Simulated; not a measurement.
**What do other settings change for phosphorene, 2 layers, S on P sites (48 atoms)?**

The cell holds 48 atoms: 41 P and 7 S. Cell: a = 10.141 Å, b = 8.927 Å, c = 19.584 Å, α = 90.0°, β = 90.0°, γ = 90.0°. It derives from P (phosphorene) and S. 2 layers of phosphorene (a = 3.314 Å), 3 x 2 cells, biaxial strain +2 %, every second layer slid by 0.500 of a1; facing planes 3.32 Å apart; 12 Å of vacuum; 7 of 48 P replaced by S at random; displaced by a Gaussian of 0.04 Å. Regions: layer 1, 24 atoms (20 P and 4 S); layer 2, 24 atoms (21 P and 3 S). Vacuum lies along c.

Geometry: as built.

Reference run: Kohn-Sham DFT, PBE+D3(BJ), PAW (set soft_2), plane waves, cutoff 420 eV, k-mesh 1×2×1, gaussian smearing of 0.05 eV.

| Item | Value |
| --- | --- |
| r.m.s. force component | 0.623 eV/Å |
| spacing of highest filled and lowest empty level | 0.0786 eV |
| SCF cycles | 10 |
| time | 38 s on 4 threads of AMD EPYC 7R43, shared host |

Q: Estimate how much each variant changes the results, and its time and memory.
- support functions low
- cutoff 300 eV
- isolated slab (cell lengthened by the program)
- spin polarised
- scf.occupations.method = "cold" and scf.occupations.width = 0.2

Each row is set against the plane-wave reference (Kohn-Sham DFT, PBE+D3(BJ), PAW (set soft_2), plane waves; r.m.s. force component 0.623 eV/Å). Energies are set beside the reference only for runs with its functional, potentials and electron count. Times are for 4 threads of AMD EPYC 7R43, shared host. The reference's time includes the DOS, ELF and grids, which some other runs skip.

```
                                                            run  Δ force, r.m.s. (meV/Å)  share of r.m.s. force (%)  Δ energy (meV/atom)  cycles     time  host memory (GiB)
                                                      reference                        -                          -                    -      10     38 s                3.5
                                          support functions low                    0.295                     0.0474               -0.448      12  2.9 min                2.4
                                                  cutoff 300 eV                     6.69                       1.07                 38.5      10     39 s                2.2
                 isolated slab (cell lengthened by the program)                    0.357                     0.0573                0.913      10     96 s                6.6
                                               spin polarised §                    0.014                     0.0023                    0      22     74 s                5.2
scf.occupations.method = "cold" and scf.occupations.width = 0.2                     66.9                       10.7                0.226      12     35 s                3.5
```

§ No starting moments were typed, so this run doesn't test for magnetism.

Among numerical settings the force difference runs from 0.29 meV/Å (support functions low) to 67 meV/Å (scf.occupations.method = "cold" and scf.occupations.width = 0.2). At 48 atoms the run with support functions low takes roughly 4.6 times the time of plane waves (whose run also made extra analyses, so the like-for-like ratio is larger), in 12 SCF cycles against 10. Differences between support functions and plane waves include what basis error the plane-wave run still has. The electron count is odd and the run has no spin polarisation.

[Logs are printed without paths, hosts, clocks, repeated set-up lines and the standing remarks that a program may print on its own settings, such as how far it seeks lower states.]

[Hosts, paths, dates, database ids (printed as entryN), source tags and the programs' standing remarks are cut or masked in the printed files.]
